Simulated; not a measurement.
## Simulated XPS, UPS and emission spectra of CsPbCl3

Wanted: projected DOS of CsPbCl3, weighted into photoemission and X-ray emission spectra, at several levels of theory.

Program: an electronic-structure code. Level of theory: DFT, PBE, plane-wave PAW, default files, scalar-relativistic, in the first sound run; inputs show where later runs differ. Results are calculated unless marked as measured.

Most raw output is cut from this account.

**1. Starting point**

Symmetry: Pm-3m, No. 221, cubic system. Conventional cell: a = 5.605 Å, b = 5.605 Å, c = 5.605 Å, α = 90.00°, β = 90.00°, γ = 90.00°. Nearest to Pb lie 6 Cl at 2.80 Å. Nearest to Cs lie 12 Cl at 3.96 Å. Nearest to Cl lie 2 Pb at 2.80 Å and 4 Cs at 3.96 Å. Farther neighbours and most contacts between anions are not listed.

As a file:

```cif
data_structure
_symmetry_space_group_name_H-M 'P 1'
_symmetry_Int_Tables_number 1
_cell_length_a 5.6050
_cell_length_b 5.6050
_cell_length_c 5.6050
_cell_angle_alpha 90.000
_cell_angle_beta 90.000
_cell_angle_gamma 90.000
_cell_volume 176.09
loop_
_atom_site_label
_atom_site_type_symbol
_atom_site_fract_x
_atom_site_fract_y
_atom_site_fract_z
_atom_site_occupancy
Pb1 Pb 0.50000 0.50000 0.50000 1
Cs2 Cs 0.00000 0.00000 0.00000 1
Cl3 Cl 0.50000 0.00000 0.50000 1
Cl4 Cl 0.00000 0.50000 0.50000 1
Cl5 Cl 0.50000 0.50000 0.00000 1
```

**2. Self-consistent run, DOS and bands**

First the ground state, then the DOS by atom and shell, which the cross sections turn into spectra. The DOS is taken on a denser mesh than the density.

File input.yaml:

```yaml
crystal:
  lattice:
    - [5.605, 0.0, 0.0]
    - [0.0, 5.605, 0.0]
    - [0.0, 0.0, 5.605]
  atoms:
    - { symbol: Pb, position: [0.5, 0.5, 0.5] }
    - { symbol: Cs, position: [0.0, 0.0, 0.0] }
    - { symbol: Cl, position: [0.5, 0.0, 0.5] }
    - { symbol: Cl, position: [0.0, 0.5, 0.5] }
    - { symbol: Cl, position: [0.5, 0.5, 0.0] }
kpoints:
  mp_grid: { grid: [6, 6, 6] }
  band_path:
    path:
      - [[0.0, 0.0, 0.0], [0.0, 0.5, 0.0], [0.5, 0.5, 0.0], [0.0, 0.0, 0.0], [0.5, 0.5, 0.5], [0.0, 0.5, 0.0]]
      - [[0.5, 0.5, 0.5], [0.5, 0.5, 0.0]]
    npoints: 15
scf:
  occupations: { method: fermi_dirac, width: 0.02 }
  n_extra_bands: 14
hamiltonian:
  xc: pbe
  pseudopotentials: { kind: paw }
output:
  forces: true
  stress: true
  dos:
    projected: true
    de: 0.05
    e_range: [-28, 12]
    nscf_kmesh: { grid: [8, 8, 8] }
  fatbands: true
  write_density: true
  write_potential: true
  elf: true
  volumetric_format: npy
```

Run with:

```bash
$ dft run input.yaml --threads 2 --pin off --max-ram 4096MiB --backend cpu --events-out ev --progress --plain --runs-dir out
```

Elapsed: 17 s, on 2 threads of Arm Neoverse V2, shared host; peak memory 0.6 GiB.

This step gave:

| Item | Value |
| --- | --- |
| free energy | -20823.2761 eV |
| Fermi energy | 5.075 eV |
| symmetry operations | 48 |
| pressure | 1.772 GPa |
| gap on the k-mesh | 1.931 eV |
| zero of energy | valence-band maximum |
| share of occupied states in no projected shell | 0.0029 of the occupied states in the window |
| gap on the path | 1.931 eV |
| least direct gap on the path | 1.931 eV |
| valence top on path | 0 eV |

Electronic bands along the path, in eV, zero at the valence-band maximum; v1 is the highest filled band, c1 the lowest empty one:

```tsv
point	v4	v3	v2	v1	c1	c2	c3	c4
Γ	-2.65	-2.55	-2.55	-2.55	3.33	4.27	4.27	5.18
0.47 of the way	-2.70	-2.60	-2.60	-2.48	3.79	4.61	4.63	4.92
X	-2.75	-2.66	-2.66	-1.70	3.02	4.67	5.18	5.32
0.47 of the way	-2.73	-2.67	-2.44	-1.49	2.79	4.21	5.09	5.12
M	-2.84	-2.77	-2.24	-0.82	2.52	2.52	4.92	5.37
0.47 of the way	-2.69	-2.64	-2.43	-2.17	4.02	4.07	4.65	5.08
Γ	-2.65	-2.55	-2.55	-2.55	3.33	4.27	4.27	5.18
0.53 of the way	-2.45	-2.45	-2.43	-1.96	3.71	3.71	3.85	4.92
R	-2.23	-2.23	-2.23	0.00	1.93	1.93	1.93	5.09
0.53 of the way	-2.53	-2.50	-2.40	-1.32	2.54	3.84	3.99	5.17
X	-2.75	-2.66	-2.66	-1.70	3.02	4.67	5.18	5.32
jump to R	-2.23	-2.23	-2.23	0.00	1.93	1.93	1.93	5.09
0.47 of the way	-2.43	-2.43	-2.23	-0.58	2.19	2.19	3.35	5.41
M	-2.84	-2.77	-2.24	-0.82	2.52	2.52	4.92	5.37
```

Of the projections kept (Pb s, Pb p, Cs s, Cs p, Cl s, Cl p, not projected), the largest for each band there; the rest of the weight can lie on other orbitals:

```tsv
point	v4	v3	v2	v1	c1	c2	c3	c4
Γ	Cl p 1.00	Cl p 0.99	Cl p 0.99	Cl p 0.99	Cs s 0.82	not projected 1.00	not projected 1.00	not projected 1.00
X	Cl p 0.99	Cl p 0.99	Cl p 0.99	Cl p 0.79	Pb p 0.78	Cs s 0.74	not projected 0.99	Pb p 0.62
M	Cl p 0.99	Cl p 0.98	Cl p 1.00	Cl p 0.71	Pb p 0.78	Pb p 0.78	Pb p 0.68	not projected 1.00
Γ	Cl p 1.00	Cl p 0.99	Cl p 0.99	Cl p 0.99	Cs s 0.82	not projected 1.00	not projected 1.00	not projected 1.00
R	Cl p 1.00	Cl p 1.00	Cl p 1.00	Cl p 0.66	Pb p 0.86	Pb p 0.86	Pb p 0.86	Cs s 0.79
X	Cl p 0.99	Cl p 0.99	Cl p 0.99	Cl p 0.79	Pb p 0.78	Cs s 0.74	not projected 0.99	Pb p 0.62
```

The DOS has structure finer than the step of the table below, so its rows give means over 1 eV, whole bins alone (the curve runs from -22.8 to 7.98 eV). Peaks (eV: height): total -21.3: 20, -16.6: 62.7, -8.2: 32.8, -2.6: 22.5; Cl 3p -3.3: 8.67, -2.6: 22.0; Cs 5p -8.2: 30.4; Pb 6s -14.9: 0.354, -8.2: 1.21, -1.6: 0.330; Pb 6p 3.0: 1.80, 4.6: 1.34, 5.0: 1.74, 5.2: 1.94.

* holds the states left over by the projection beside any projected weight of its own. DOS against E, zero at the valence-band maximum; means over each step; 7 of 10 lines; values in states/eV/cell:

```tsv
E (eV)	total	Cl 3p	Cs 5p	Pb 6s	Pb 6p	Cs 6p*	Cl 3s
-22	0	0	0	0	0	0	0
-21	2.00	0.00232	0	2.6e-5	0.00592	0	1.1e-4
-20	0	0	0	0	0	0	0
-19	0	0	0	0	0	0	0
-18	0	0	0	0	0	0	0
-17	10.0	0.0307	7.8e-5	0.00148	0.00666	0	0.225
-16	0	0	0	0	0	0	0
-15	4.51	0.0101	0.00283	0.0971	0.252	0	3.96
-14	1.49	0.00120	1.4e-4	0.00293	0.0337	0	1.33
-13	0	0	0	0	0	0	0
-12	0	0	0	0	0	0	0
-11	0	0	0	0	0	0	0
-10	0	0	0	0	0	0	0
-9	0.311	0.0957	0.00305	0.203	0.00219	6.0e-4	0.00615
-8	7.46	0.418	5.92	0.994	0.0322	0.00486	0.0821
-7	0.232	0.0364	8.8e-4	0.171	0.00420	8.0e-4	0.0175
-6	0	0	0	0	0	0	0
-5	0.642	0.475	0	5.2e-4	0.159	0.00637	9.6e-4
-4	2.98	2.30	0	0.0424	0.557	0.0300	0.0280
-3	10.2	9.72	0	0.0326	0.168	0.120	0.0289
-2	3.42	3.12	0	0.195	0.0622	0.0217	0.01000
-1	0.749	0.487	0	0.192	0.0499	0.00810	0.00927
0	0.0283	0.0173	0	0.00863	0.00176	2.2e-4	2.9e-4
1	0	0	0	0	0	0	0
2	0.338	0.0158	0	3.9e-4	0.275	0.0188	0.0284
3	1.95	0.210	0	0.0136	1.45	0.112	0.135
4	2.11	0.287	0	0.0251	1.05	0.291	0.0908
5	5.69	0.448	0	0.00525	1.24	3.02	0.0281
6	6.90	0.155	0	0.00437	0.324	6.17	0.00556
7	2.73	0.0267	0	0.00152	0.0503	2.59	0.00220
```

Simulated valence spectra by photon energy, shown to 13 eV, since a deeper line would dwarf them at some energies; the 100 % can be that line's tail at the edge; this run's widths, added to any smearing of the DOS itself: Gaussian 0.1 eV, Lorentzian 0.1 eV plus 0.03 an eV of depth. The intensity by binding energy, zero at the valence-band maximum; values in % of the maximum within 13 eV:

```tsv
binding energy (eV)	21.2 eV	40.8 eV	100 eV	1486.7 eV	9251.7 eV
-1	0.254	0.706	0.329	0.297	0.169
0	0.544	0.972	0.627	0.486	0.270
1	5.08	4.33	5.12	3.54	2.62
2	12.9	9.39	13.0	7.21	2.92
3	59.1	39.4	59.2	29.0	5.22
4	16.0	13.3	15.6	9.02	3.78
5	2.47	3.26	2.61	1.93	1.07
6	0.545	2.48	0.943	1.41	1.16
7	0.494	4.68	1.63	3.91	4.33
8	-	61.1	17.6	61.4	62.6
9	-	7.92	2.39	6.34	6.57
10	-	4.67	0.898	2.05	1.75
11	-	5.51	0.916	1.84	1.37
12	-	7.91	1.28	2.45	1.68
```

Maxima picked by a test of local sharpness, so broad peaks and shoulders can be missing; peaks within 0.45 eV of a curve's cut are left out. Valence peaks, by row:

```tsv
photon energy (eV)	binding energy (eV)	height (% of the maximum within 13 eV)	main shell	its share (%)
21.2	4.396	21.31	Cl 3p	90.52
21.2	3.246	44.16	Cl 3p	98.33
21.2	2.596	100	Cl 3p	99.69
40.8	16.65	1525	Pb 5d	99.88
40.8	14.6	88.83	Pb 5d	74.56
40.8	8.196	100	Cs 5p	93.83
40.8	4.396	17.05	Cl 3p	67.45
40.8	3.296	30.88	Cl 3p	83.57
40.8	2.596	62.45	Cl 3p	95.08
100	21.35	5.227	Cs 5s	84.4
100	16.65	161.9	Pb 5d	98.63
100	14.65	33.21	Cl 3s	78.11
100	8.196	27.26	Cs 5p	82.04
100	4.396	20.27	Cl 3p	95.08
100	3.246	44.31	Cl 3p	97.84
100	2.596	100	Cl 3p	99.5
1487	21.35	18.48	Cs 5s	91.61
1487	16.65	316.1	Pb 5d	98.89
1487	14.65	57.52	Cl 3s	74.74
1487	8.196	100	Cs 5p	93.37
1487	4.396	11.73	Cl 3p	76.8
1487	3.296	22.61	Cl 3p	89.48
1487	2.596	47.77	Cl 3p	97.41
9252	21.35	28.73	Cs 5s	96.48
9252	16.65	202.8	Pb 5d	98.89
9252	14.65	36.36	Cl 3s	71.03
9252	8.196	100	Cs 5p	90.81
9252	4.396	5.301	Pb 6p	62.13
9252	3.346	5.457	Cl 3p	45.86
9252	2.596	7.502	Cl 3p	80.46
```

The intensity has structure finer than the step of the table below, so its rows give means over 1 eV, whole bins alone (the curve runs from -22.8 to 1.38 eV). Peaks (eV: height): Cl K-beta -2.7: 99.6; Cl L2,3 -14.6: 99.3.

Shapes are the site's partial DOS without matrix elements, which overweights lines from ligand s bands. Table of intensity by emission energy less the core level's binding energy, zero at the valence-band maximum; means over each step; values in % of the unpolarised maximum:

```tsv
emission energy less the core level's binding energy (eV)	Cl K-beta	Cl L2,3
-22	0.0837	0.213
-21	0.0969	0.291
-20	0.102	0.418
-19	0.120	0.668
-18	0.162	1.34
-17	0.304	5.19
-16	0.282	8.61
-15	0.279	65.2
-14	0.275	35.6
-13	0.302	4.21
-12	0.380	1.54
-11	0.521	0.811
-10	0.852	0.526
-9	2.29	0.624
-8	4.14	1.73
-7	2.74	0.676
-6	3.65	0.198
-5	12.4	0.198
-4	34.5	0.713
-3	81.7	0.690
-2	47.6	0.314
-1	12.4	0.273
0	3.89	0.0691
```

Valence density in the ac plane at fractional y = 0.500, with atoms of Pb and Cl within 0.2 Å of it. It is the smooth field of the valence electrons, not physical close to the nuclei.

Ten steps, logarithmic in the rise over the least value, from '_' (0.0 e/Å³) to '@' (8.5 e/Å³), each cell a mean:
```
________::==****++**++--..______
________..--++****++==::..______
________..::--======::..________
....______..::----::....____....
--::::......::------::......::--
++++--::..::==****++--::..::==++
****++--::==**%%%%##++--::==++**
==**++----==##@@@@%%**----==**++
++**++--::==##@@@@%%**----==****
**++==::::--++####**==::::--++**
==--::....::--======::....::--==
::....____..::::--::....__....::
__________..::------::..________
________..::==++++++--::________
________..--++******++::..______
________::==**++==**++--..______
```
Columns run along a (5.6 Å), rows up along c (5.6 Å). Atoms in or near the plane, at fractional coordinates: Pb at (0.50, 0.50), Cl at (0.00, 0.50), Cl at (0.50, 0.00).

Electrostatic potential energy in the ac plane at fractional y = 0.500, with atoms of Pb and Cl within 0.2 Å of it. With pseudopotentials it is smooth inside the atoms' cores, unlike the true potential.

Ten even steps from '_' (-45 eV) to '@' (9 eV), each cell a mean:
```
@@@@@@@@@@%%==____..**@@@@@@@@@@
@@@@@@@@@@@@##==--++%%@@@@@@@@@@
@@@@@@@@@@@@@@%%%%%%@@@@@@@@@@@@
@@@@@@@@@@@@@@@@%%@@@@@@@@@@@@@@
@@@@@@@@@@@@%%####%%%%@@@@@@@@@@
++##@@@@@@%%++::::--##%%@@@@%%**
__::##@@%%**::..::..--%%@@%%++..
____++%%%%++..--==::::##%%%%--__
__..**%%%%++..::--..::##@@%%==__
--++%%@@@@##--....::++%%@@@@##==
%%@@@@@@@@%%##++++**%%@@@@@@@@%%
@@@@@@@@@@@@@@%%%%%%@@@@@@@@@@@@
@@@@@@@@@@@@@@%%%%@@@@@@@@@@@@@@
@@@@@@@@@@@@%%**++##@@@@@@@@@@@@
@@@@@@@@@@@@++..__::##@@@@@@@@@@
@@@@@@@@@@%%--______++@@@@@@@@@@
```
Columns run along a (5.6 Å; values clipped at the 3rd and 97th percentile), rows up along c (5.6 Å). Atoms in or near the plane, at fractional coordinates: Pb at (0.50, 0.50), Cl at (0.00, 0.50), Cl at (0.50, 0.00).

ELF in the ac plane at fractional y = 0.500, with atoms of Pb and Cl within 0.2 Å of it. It is the smooth field of the valence electrons, not physical close to the nuclei.

Values, 16 rows by 16 columns, each cell a mean:
```
0.00 0.01 0.05 0.30 0.67 0.84 0.86 0.68 0.57 0.79 0.87 0.79 0.52 0.15 0.02 0.00
0.02 0.01 0.02 0.14 0.48 0.75 0.84 0.83 0.82 0.85 0.82 0.65 0.31 0.06 0.01 0.02
0.19 0.11 0.03 0.04 0.18 0.45 0.63 0.71 0.73 0.69 0.57 0.32 0.09 0.03 0.06 0.15
0.57 0.44 0.20 0.05 0.05 0.13 0.23 0.30 0.31 0.27 0.19 0.08 0.04 0.09 0.31 0.52
0.81 0.75 0.52 0.18 0.07 0.14 0.23 0.27 0.28 0.26 0.19 0.09 0.08 0.32 0.65 0.79
0.88 0.86 0.74 0.38 0.14 0.28 0.41 0.41 0.40 0.42 0.37 0.19 0.19 0.57 0.82 0.87
0.73 0.83 0.82 0.50 0.19 0.36 0.38 0.17 0.11 0.26 0.42 0.26 0.27 0.69 0.85 0.79
0.38 0.72 0.83 0.55 0.22 0.38 0.28 0.04 0.01 0.11 0.40 0.28 0.31 0.73 0.82 0.57
0.56 0.77 0.82 0.53 0.21 0.38 0.32 0.08 0.04 0.17 0.41 0.27 0.30 0.71 0.83 0.68
0.85 0.86 0.79 0.44 0.17 0.32 0.42 0.32 0.28 0.38 0.41 0.23 0.23 0.63 0.84 0.86
0.86 0.82 0.65 0.27 0.10 0.21 0.32 0.38 0.38 0.36 0.28 0.14 0.13 0.45 0.75 0.84
0.70 0.60 0.34 0.09 0.04 0.10 0.17 0.21 0.22 0.19 0.14 0.07 0.05 0.18 0.48 0.67
0.35 0.23 0.08 0.03 0.09 0.27 0.44 0.53 0.55 0.50 0.38 0.18 0.05 0.04 0.14 0.30
0.06 0.03 0.02 0.08 0.34 0.65 0.79 0.82 0.83 0.82 0.74 0.52 0.20 0.03 0.02 0.05
0.01 0.01 0.03 0.23 0.60 0.82 0.86 0.77 0.72 0.83 0.86 0.75 0.44 0.11 0.01 0.01
0.00 0.01 0.06 0.35 0.70 0.86 0.85 0.56 0.38 0.73 0.88 0.81 0.57 0.19 0.02 0.00
```
Columns run along a (5.6 Å), rows up along c (5.6 Å). Atoms in or near the plane, at fractional coordinates: Pb at (0.50, 0.50), Cl at (0.00, 0.50), Cl at (0.50, 0.00).

The spectra weight each projected shell by its atomic cross section (Dirac–Hartree–Slater) and angular factor, for unpolarised light with the analyser at 45° from the beam. Broadening, on top of any smearing of the DOS itself: a Gaussian of 0.1 eV and a Lorentzian of 0.1 eV plus 0.03 times the binding energy (full widths), Fermi edge at 300 K. Curves are cut 10 eV under the photon energy, above any shell that the free atom's threshold puts out of reach, or at the lower edge of the window: 7.3 eV at 21.2 eV, 22.8 eV at 40.8 eV, 22.8 eV at 100 eV, 22.8 eV at 1486.7 eV and 22.8 eV at 9251.7 eV. A star in tables and legends marks shells that hold the states left over by the projection (0.3 % of the filled ones), a stand-in for orbitals that the files don't project on. Dipole terms alone, which is rough above 3 keV; no background, satellites or final-state effects.

How the area divides among the shells (%):

```tsv
shell	21.2 eV	40.8 eV	100 eV	1486.7 eV	9251.7 eV
Pb 6s	0.4	0.1	0.4	1.5	4.8
Pb 6p	2.2	0.3	0.3	0.6	1.6
Pb 5d	0.0	90.3	48.1	61.7	57.9
Cs 5s	0.0	0.1	1.5	3.7	8.9
Cs 5p	0.0	3.2	3.9	10.7	15.2
Cl 3s	0.0	1.6	9.9	10.7	9.4
Cl 3p	97.4	4.2	35.9	11.0	2.1
```

Cross sections used, in Mb an electron:

```tsv
shell	21.2 eV	40.8 eV	100 eV	1486.7 eV	9251.7 eV
Pb 6s	0.31	0.029	0.014	4.9e-4	2.0e-5
Pb 6p	0.99	0.16	0.014	2.8e-4	9.6e-6
Pb 5d	-	4.5	0.35	0.0037	4.3e-5
Cs 5s	-	0.043	0.057	0.0013	3.8e-5
Cs 5p	4.1	0.33	0.037	0.0011	1.9e-5
Cl 3s	-	0.19	0.13	0.0012	1.4e-5
Cl 3p	2.7	0.12	0.15	3.8e-4	8.2e-7
```

At this level the gap is 1.93 eV on the path.

**3. With spin–orbit coupling**

This step: DFT, PBE, plane-wave PAW, default files, with spin-orbit coupling.

Spin–orbit coupling splits and shifts levels of heavy atoms, so the bands are solved again with spinors.

input.yaml, the sections that differ from step 2:

```yaml
scf:
  occupations: { method: fermi_dirac, width: 0.02 }
  n_extra_bands: 28
hamiltonian:
  xc: pbe
  pseudopotentials: { kind: paw_fr }
output:
  forces: true
  stress: true
  dos:
    projected: true
    de: 0.05
    e_range: [-28, 12]
    nscf_kmesh: { grid: [8, 8, 8] }
    method: { smearing: { sigma: 0.08, scheme: gaussian } }
  fatbands: true
magnetization:
  noncollinear: true
  spin_orbit: true
# crystal, kpoints: as in step 2
```

It took 4.2 min on 2 threads; peak memory 1.4 GiB; 8.3 min of CPU time.

This step gave:

| Quantity | Value |
| --- | --- |
| free energy | -20865.9723 eV |
| Fermi energy | 4.494 eV |
| gap by band count | 0.7022 eV |
| pressure | 1.652 GPa |
| zero of energy | Fermi level |
| DOS at the Fermi level | 0 states/eV/cell |
| gap on the path | 0.702 eV |

The electronic bands at the labelled points (eV, zero at the Fermi level; v1 is the highest filled band, c1 the lowest empty one):

```tsv
point	v4	v3	v2	v1	c1	c2	c3	c4
Γ	-2.89	-2.89	-2.89	-2.89	2.95	2.95	3.88	3.88
0.47 of the way	-2.94	-2.94	-2.84	-2.84	3.37	3.37	3.75	3.75
X	-3.02	-3.02	-2.06	-2.06	2.26	2.26	4.21	4.21
0.47 of the way	-2.83	-2.83	-1.86	-1.86	1.97	1.97	3.84	3.84
M	-2.63	-2.63	-1.18	-1.18	1.28	1.28	2.65	2.65
0.47 of the way	-2.82	-2.82	-2.54	-2.54	2.85	2.85	3.92	3.92
Γ	-2.89	-2.89	-2.89	-2.89	2.95	2.95	3.88	3.88
0.53 of the way	-2.81	-2.81	-2.34	-2.34	2.36	2.36	3.71	3.71
R	-2.60	-2.60	-0.35	-0.35	0.35	0.35	2.00	2.00
0.53 of the way	-2.79	-2.79	-1.70	-1.70	1.68	1.68	3.38	3.38
X	-3.02	-3.02	-2.06	-2.06	2.26	2.26	4.21	4.21
jump to R	-2.60	-2.60	-0.35	-0.35	0.35	0.35	2.00	2.00
0.47 of the way	-2.62	-2.62	-0.96	-0.96	0.93	0.93	2.28	2.28
M	-2.63	-2.63	-1.18	-1.18	1.28	1.28	2.65	2.65
```

Of the projections kept (Pb s, Pb p, Cs s, Cs p, Cl s, Cl p, not projected), the largest for each band there; the rest of the weight can lie on other orbitals:

```tsv
point	v4	v3	v2	v1	c1	c2	c3	c4
Γ	Cl p 0.99	Cl p 0.99	Cl p 0.99	Cl p 0.99	Cs s 0.82	Cs s 0.82	not projected 1.00	not projected 1.00
X	Cl p 0.99	Cl p 0.99	Cl p 0.78	Cl p 0.78	Pb p 0.77	Pb p 0.77	Cs s 0.65	Cs s 0.65
M	Cl p 1.00	Cl p 1.00	Cl p 0.70	Cl p 0.70	Pb p 0.78	Pb p 0.78	Pb p 0.77	Pb p 0.77
Γ	Cl p 0.99	Cl p 0.99	Cl p 0.99	Cl p 0.99	Cs s 0.82	Cs s 0.82	not projected 1.00	not projected 1.00
R	Cl p 1.00	Cl p 1.00	Cl p 0.66	Cl p 0.66	Pb p 0.89	Pb p 0.89	Pb p 0.85	Pb p 0.85
X	Cl p 0.99	Cl p 0.99	Cl p 0.78	Cl p 0.78	Pb p 0.77	Pb p 0.77	Cs s 0.65	Cs s 0.65
```

The DOS has structure finer than the step of the table below, so its rows give means over 2 eV, whole bins alone (the curve runs from -23.5 to 7.72 eV). Peaks (eV: height): total -18.4: 21.6, -16.0: 14.4, -8.1: 24.8, -3.1: 16.6; Cl 3p -4.7: 3.54, -3.7: 7.78, -3.1: 16.3; Cs 5p -9.7: 12.2, -8.1: 23.0; Pb 6s -8.7: 1.24, -8.5: 1.19, -8.2: 1.03, -1.8: 0.363; Pb 6p 2.6: 1.51, 3.3: 1.38, 3.7: 1.97, 4.9: 1.48.

* holds the states left over by the projection beside any projected weight of its own. Table of DOS by E, zero at the Fermi level; means over each step; 7 of 10 lines; values in states/eV/cell:

```tsv
E (eV)	total	Cl 3p	Cs 5p	Pb 6s	Pb 6p	Cs 6p*	Cl 3s
-22	1.000	0.00116	0	1.3e-5	0.00316	0	5.8e-5
-20	0	0	0	0	0	0	0
-18	2.00	0.00513	0	8.0e-5	5.5e-4	0	0.0176
-16	4.63	0.0144	0.00132	0.0446	0.101	0	1.67
-14	1.37	0.00262	2.5e-4	0.00500	0.0422	0	1.07
-12	0	0	0	0	0	0	0
-10	1.08	0.0328	0.991	0.0554	0.00239	2.1e-4	0.00250
-8	2.91	0.250	1.97	0.621	0.0178	0.00293	0.0488
-6	0.263	0.186	0	0.00295	0.0702	0.00221	7.0e-4
-4	5.77	5.19	0	0.0361	0.378	0.0697	0.0284
-2	2.93	2.64	0	0.192	0.0641	0.0223	0.0103
0	0.0773	0.0250	0	0.0113	0.0360	0.00172	0.00324
2	1.08	0.149	0	0.00948	0.802	0.0525	0.0647
4	3.38	0.312	0	0.0141	1.05	1.32	0.0690
6	5.20	0.119	0	0.00347	0.283	4.60	0.00556
```

The two runs compared:

```tsv
quantity	this run	base run	difference
gap on the path (eV)	0.702	1.9305	-1.23
```

The two runs differ clearly in the gap on the path: 0.702 eV against 1.93 eV.

(Continued in part 2 of 2.)

[Logs are printed without paths, hosts, clocks, repeated set-up lines and the standing remarks that a program may print on its own settings, such as how far it seeks lower states.]

[Hosts, paths, dates, database ids (printed as entryN), source tags and the programs' standing remarks are cut or masked in the printed files.]

[Maps of the electrostatic potential energy from the program leave out the sawtooth potential of an applied field or a dipole correction, so their vacuum need not be flat; work functions include it.]

[Peak lists hold at most the 14 tallest peaks of each spectrum; further lines can be left out.]
